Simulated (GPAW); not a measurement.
# SbBr3 monolayer: work function by functional and basis, part 2 of 2

Wanted: work functions and dipole of SbBr3 monolayer, with the cost of each level. Where a layer proves gapped, the work function hangs on where the smearing puts the Fermi level, and the band edges take its place.

GPAW 26.7.0; GPAW, PAW setups; layer in a repeated cell with vacuum, relaxation of atoms and in-plane cell (the session's first sound run).

So far, upper work function (eV): step 3 (plane waves, PBE) 5.37; step 5 (RPBE) 5.23; step 6 (revPBE) 5.23; step 7 (LDA) 5.69; step 8 (GPAW, PAW setups) 5.73.

### 9. Real-space grid: mode = "fd"

Level of this step: GPAW, PAW setups; slab in vacuum (GPAW).

A real-space grid is a second complete basis, so it checks the plane-wave result.

Contents of run.py:

```python
import json
import numpy as np
from ase import Atoms
from gpaw import GPAW

slab = Atoms(
    ['Br', 'Br', 'Br', 'Sb', 'Sb', 'Br', 'Br', 'Br'],
    positions=[
        [4.62230, 0.00000, 8.00000],
        [-2.31115, 4.00303, 8.00000],
        [1.29112, 2.23627, 8.00000],
        [0.00000, 4.15953, 9.65333],
        [3.60226, 2.07977, 9.65333],
        [2.58222, 0.00000, 11.30667],
        [-1.29111, 2.23627, 11.30667],
        [2.31115, 4.00303, 11.30667]],
    cell=[[7.20452, 0.0, 0.0], [-3.60226, 6.23929, 0.0], [0.0, 0.0, 19.3067]],
    pbc=[True, True, False])

slab.calc = GPAW(mode='fd', h=0.18, xc='PBE', kpts={'size': (6, 6, 1), 'gamma': True},
                 occupations={'name': 'fermi-dirac', 'width': 0.05}, nbands='160%',
                 convergence={'density': 1e-05}, maxiter=200,
                 poissonsolver={'dipolelayer': 'xy'},
                 symmetry={'tolerance': 1e-3}, txt='slab.txt')
result = {}
energy = slab.get_potential_energy()
fermi = slab.calc.get_fermi_level()
v = slab.calc.get_electrostatic_potential().mean((0, 1)) - fermi
n = slab.calc.get_pseudo_density().mean((0, 1))
L = slab.cell[2, 2]
z = np.arange(len(v)) * L / len(v)
low, high = slab.positions[:, 2].min(), slab.positions[:, 2].max()
below, above = np.interp([low - 5.8, high + 5.8], z, v)
slopes = [np.interp(x, z, np.gradient(v, z)) for x in (low - 5.8, high + 5.8)]
eps = np.array([[slab.calc.get_eigenvalues(k, s) for k in range(len(slab.calc.get_ibz_k_points()))]
                for s in range(slab.calc.get_number_of_spins())]) - fermi
top, bottom = eps[eps < 0].max(), eps[eps > 0].min()
dipole = slab.get_dipole_moment()[2]
print(f'energy {energy:.4f} eV, Fermi level {fermi:.4f} eV, dipole {dipole:.5f} e A')
print(f'potential 5.8 A off the faces, from the Fermi level: lower {below:.4f} eV, upper {above:.4f} eV')
print(f'slope of the potential there: lower {slopes[0]:.5f}, upper {slopes[1]:.5f} eV/A')
print(f'nearest levels on the mesh: {top:.4f} and {bottom:.4f} eV')
print('magnetic moment', round(slab.get_magnetic_moment(), 3))
result.update(energy=energy, fermi=fermi, dipole=dipole, below=below, above=above, slopes=slopes, edges=[top, bottom],
              z=z.tolist(), v=v.tolist(), n=n.tolist(), positions=slab.positions.tolist(),
              forces=slab.get_forces(apply_constraint=False).tolist(), moments=slab.get_magnetic_moments().tolist())
json.dump(result, open('result.json', 'w'))
```

Run with:

```bash
$ OMP_NUM_THREADS=1 OPENBLAS_NUM_THREADS=1 python run.py
```

What it wrote:

```text
energy -23.5863 eV, Fermi level -5.3754 eV, dipole -0.00093 e A
potential 5.8 A off the faces, from the Fermi level: lower 5.3734 eV, upper 5.3774 eV
slope of the potential there: lower -0.00000, upper 0.00000 eV/A
nearest levels on the mesh: -1.4368 and 1.0572 eV
magnetic moment 0.0
```

Elapsed: 12 min, on 1 thread of Arm Neoverse V1, shared host; peak memory 2 GiB.

This step gave:

```
dipole along the normal                    : -9.29e-4 e·Å
levels nearest the Fermi level on the mesh : -1.437, 1.057 eV from the Fermi level
upper work function                        : 5.377 eV
lower work function                        : 5.373 eV
upper ionisation energy                    : 6.814 eV
```

The highest filled level lies 1.44 eV under the Fermi level, so the ionisation energy from the upper face is 5.377 + 1.44 = 6.814 eV, against 6.816 eV in the base run.

### 10. Atomic orbitals: mode = "lcao"

Atom-centred orbitals end a few angstrom from the surface, which tests how much the density's tail matters.

Edit run.py of step 9 so:

```diff
@@ -19,4 +19,4 @@
 
-slab.calc = GPAW(mode='fd', h=0.18, xc='PBE', kpts={'size': (6, 6, 1), 'gamma': True},
-                 occupations={'name': 'fermi-dirac', 'width': 0.05}, nbands='160%',
+slab.calc = GPAW(mode='lcao', basis='dzp', h=0.18, xc='PBE', kpts={'size': (6, 6, 1), 'gamma': True},
+                 occupations={'name': 'fermi-dirac', 'width': 0.05}, nbands='120%',
                  convergence={'density': 1e-05}, maxiter=200,
```

What it wrote:

```text
energy -20.6188 eV, Fermi level -5.0896 eV, dipole -0.00093 e A
potential 5.8 A off the faces, from the Fermi level: lower 5.0875 eV, upper 5.0916 eV
slope of the potential there: lower 0.00000, upper 0.00000 eV/A
nearest levels on the mesh: -1.4551 and 1.0553 eV
magnetic moment 0.0
```

The job ended after 26 s (1 thread; peak memory 0.58 GiB).

Numbers from this step:

| Item | Value |
| --- | --- |
| levels nearest the Fermi level on the mesh | -1.455, 1.055 eV from the Fermi level |
| upper work function | 5.092 eV |
| lower work function | 5.088 eV |
| upper ionisation energy | 6.547 eV |

Electrostatic potential energy of an electron (without an applied field's), less the Fermi level, planar mean against z:

z (Å), electrostatic potential energy of an electron (without an applied field's), less the Fermi level, planar mean (eV) and a bar from the least value:
```
        0       5.09 ##############################
        1       5.09 ##############################
        2       5.09 ##############################
        3       5.09 ##############################
        4       5.09 ##############################
        5       5.09 ##############################
        6       5.07 ##############################
        7       3.69 ###########################
        8      -9.26 
        9      -1.83 ################
       10      -5.04 #########
       11      -6.39 ######
       12       1.23 ######################
       13       5.00 ##############################
       14       5.09 ##############################
       15       5.09 ##############################
       16       5.09 ##############################
       17       5.09 ##############################
       18       5.09 ##############################
       19       5.09 ##############################
```

The highest filled level lies 1.46 eV under the Fermi level, so the ionisation energy from the upper face is 5.092 + 1.46 = 6.547 eV, against 6.816 eV in the base run.

### 11. All levels side by side

Times are for 1 thread of Arm Neoverse V1, shared host. The series side by side:

| no. | run | upper ionisation energy (eV) | time | memory (GiB) |
| --- | --- | --- | --- | --- |
| 1 | pw | 6.816 | 2.6 min | 0.46 |
| 2 | optPBE vdW | 7.023 | 2.8 min | 0.99 |
| 3 | RPBE | 6.729 | 2.7 min | 0.46 |
| 4 | revPBE | 6.725 | 2.6 min | 0.46 |
| 5 | LDA | 7.070 | 2.6 min | 0.46 |
| 6 | vdW DF2 | 7.187 | 2.8 min | 0.99 |
| 7 | fd | 6.814 | 12 min | 2.0 |
| 8 | lcao | 6.547 | 26 s | 0.58 |

### 12. Side by side

Results and costs are gathered.

This step: comparison of work functions, dipole and cost (GPAW 26.7.0).

Ladder, by row:

| step | code | work function, upper (eV) | work function, lower (eV) | dipole (e Å) | wall time (s) | peak memory (GiB) | threads |
| --- | --- | --- | --- | --- | --- | --- | --- |
| pw | GPAW | 5.369 | 5.365 | -0.00102 | 157.7 | 0.46 | 1 |
| optPBE-vdW | GPAW | 5.566 | 5.562 | -0.001019 | 166.6 | 0.99 | 1 |
| RPBE | GPAW | 5.229 | 5.225 | -0.001019 | 161.9 | 0.46 | 1 |
| revPBE | GPAW | 5.227 | 5.223 | -0.00102 | 158.9 | 0.46 | 1 |
| LDA | GPAW | 5.69 | 5.686 | -0.001022 | 155.8 | 0.46 | 1 |
| vdW-DF2 | GPAW | 5.733 | 5.729 | -0.00102 | 167.1 | 0.99 | 1 |
| fd | GPAW | 5.377 | 5.373 | -9.29e-4 | 735.8 | 1.97 | 1 |
| lcao | GPAW | 5.092 | 5.088 | -9.29e-4 | 25.97 | 0.58 | 1 |

### 13. Summary of results

| Item | Value |
| --- | --- |
| work function, both faces (Fermi level placed in the gap by the smearing) | 5.37 eV |
| ionisation energy from the upper face (highest filled level on the mesh) | 6.82 eV |
| electron affinity from the upper face (lowest empty Kohn-Sham level on the mesh) | 4.32 eV |
| dipole along the normal | -0.00102 e Å |

**Reading.** With plane waves and PBE the ionisation energy from the upper face is 6.82 eV and the Kohn-Sham electron affinity 4.32 eV. The levels nearest the Fermi level on the mesh lie 2.50 eV apart, so the slab is gapped there: the smearing puts the Fermi level inside the gap, and from either face the ionisation energy is the work function plus 1.4 eV. Both are Kohn-Sham levels on the mesh, and semilocal gaps are too small, so the affinity tends to come out too large and the ionisation energy too small. Work functions of a gapped slab move with the place of the Fermi level in the gap; over the runs without a planted fault the highest filled level on the mesh lies 6.55 (lcao) to 7.19 eV (vdW-DF2) under the upper vacuum level. The starting lattice was a guess from atomic radii; the relaxation moved it by 12 %. With elements this heavy, spin-orbit coupling can move band edges by tenths of an eV. The small printed dipole stands for a step of 4.1 meV from the lower to the upper face, and the probes find 4.1 meV; values this small are near the numerical noise of both. The layer's cell and atoms come from the relaxation; spin-orbit coupling and temperature are left out.

[Logs are printed without paths, hosts, clocks, repeated set-up lines and the standing remarks that a program may print on its own settings, such as how far it seeks lower states.]

[Hosts, paths, dates, database ids (printed as entryN), source tags and the programs' standing remarks are cut or masked in the printed files.]
